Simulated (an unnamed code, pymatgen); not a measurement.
## From a powder pattern to the unit cell

A single-phase powder gives the lines below with Cu Kα (mean) X-rays, λ = 1.54184 Å. Its formula is AsH2.

Calculated pattern (pymatgen): kinematic powder X-ray diffraction, neutral independent atoms without anomalous dispersion, Lorentz-polarisation factor of an unpolarised beam without monochromator, no thermal factor. Listed are lines of intensity 0.1 or more between 5° and 120°.

```csv
2θ (°),I
32.162,100.0
37.308,44.5
53.788,37.1
64.067,39.9
67.284,10.7
79.539,5.7
88.390,17.0
91.321,15.0
103.160,14.6
112.403,18.0
```

**Task.** Index the lines, give the cell and say what the absences tell of the space group.

Take 1/d² = (2 sin θ/λ)² for each line. The values are whole multiples N of one number, 0.043035 Å⁻², so the metric is cubic with N = h² + k² + l².

| 2θ (°) | 1/d² (Å⁻²) | N | hkl | a = d√N (Å) |
| --- | --- | --- | --- | --- |
| 32.162 | 0.12910 | 3 | 111 | 4.8205 |
| 37.308 | 0.17214 | 4 | 200 | 4.8205 |
| 53.788 | 0.34428 | 8 | 220 | 4.8205 |
| 64.067 | 0.47338 | 11 | 311 | 4.8205 |
| 67.284 | 0.51642 | 12 | 222 | 4.8205 |
| 79.539 | 0.68855 | 16 | 400 | 4.8205 |
| 88.390 | 0.81766 | 19 | 331 | 4.8205 |
| 91.321 | 0.86070 | 20 | 420 | 4.8205 |
| 103.160 | 1.03284 | 24 | 422 | 4.8205 |
| 112.403 | 1.16194 | 27 | 511, 333 | 4.8205 |

Cell: a = 4.8205 Å; volume 112.0 Å³.

All indices obey h, k, l all odd or all even, so the lattice is face-centred (F). The space group sets no further condition on zones or rows. Absences alone leave F23, Fm-3, F432, F-43m and Fm-3m; intensities must choose among them.

In the model, 4 formula units of AsH2 fill the cell, 9.3 Å³ a site, density 4.56 g/cm³.

The structure behind the pattern is AsH2 in Fm-3m (no. 225):

| site | atom | x | y | z | occupancy |
| --- | --- | --- | --- | --- | --- |
| 4a | As/H | 0 | 0 | 0 | 0.98/0.02 |
| 8c | H/As | 1/4 | 1/4 | 3/4 | 0.99/0.01 |

A made-up structure: cell and coordinates come from a PBE relaxation of a made-up starting structure. For this simulation it was changed by hand, without relaxation: 0.02 of the As on site 1 is exchanged with H of site 2.

Run times and hardware (AsH2), all on 4 threads of Arm Neoverse V1, shared host:

| program | run | level | atoms | k-mesh | cutoff | wall time |
| --- | --- | --- | --- | --- | --- | --- |
| pymatgen | X-ray powder pattern | – | – | – | – | 1.3 s |
| unnamed code | cell relaxation | PBE | 3 | 10×10×10 | 420 eV | 2.3 s |

[Logs are printed without paths, hosts, clocks, repeated set-up lines and the standing remarks that a program may print on its own settings, such as how far it seeks lower states.]

[A formula made up here can match a known compound.]
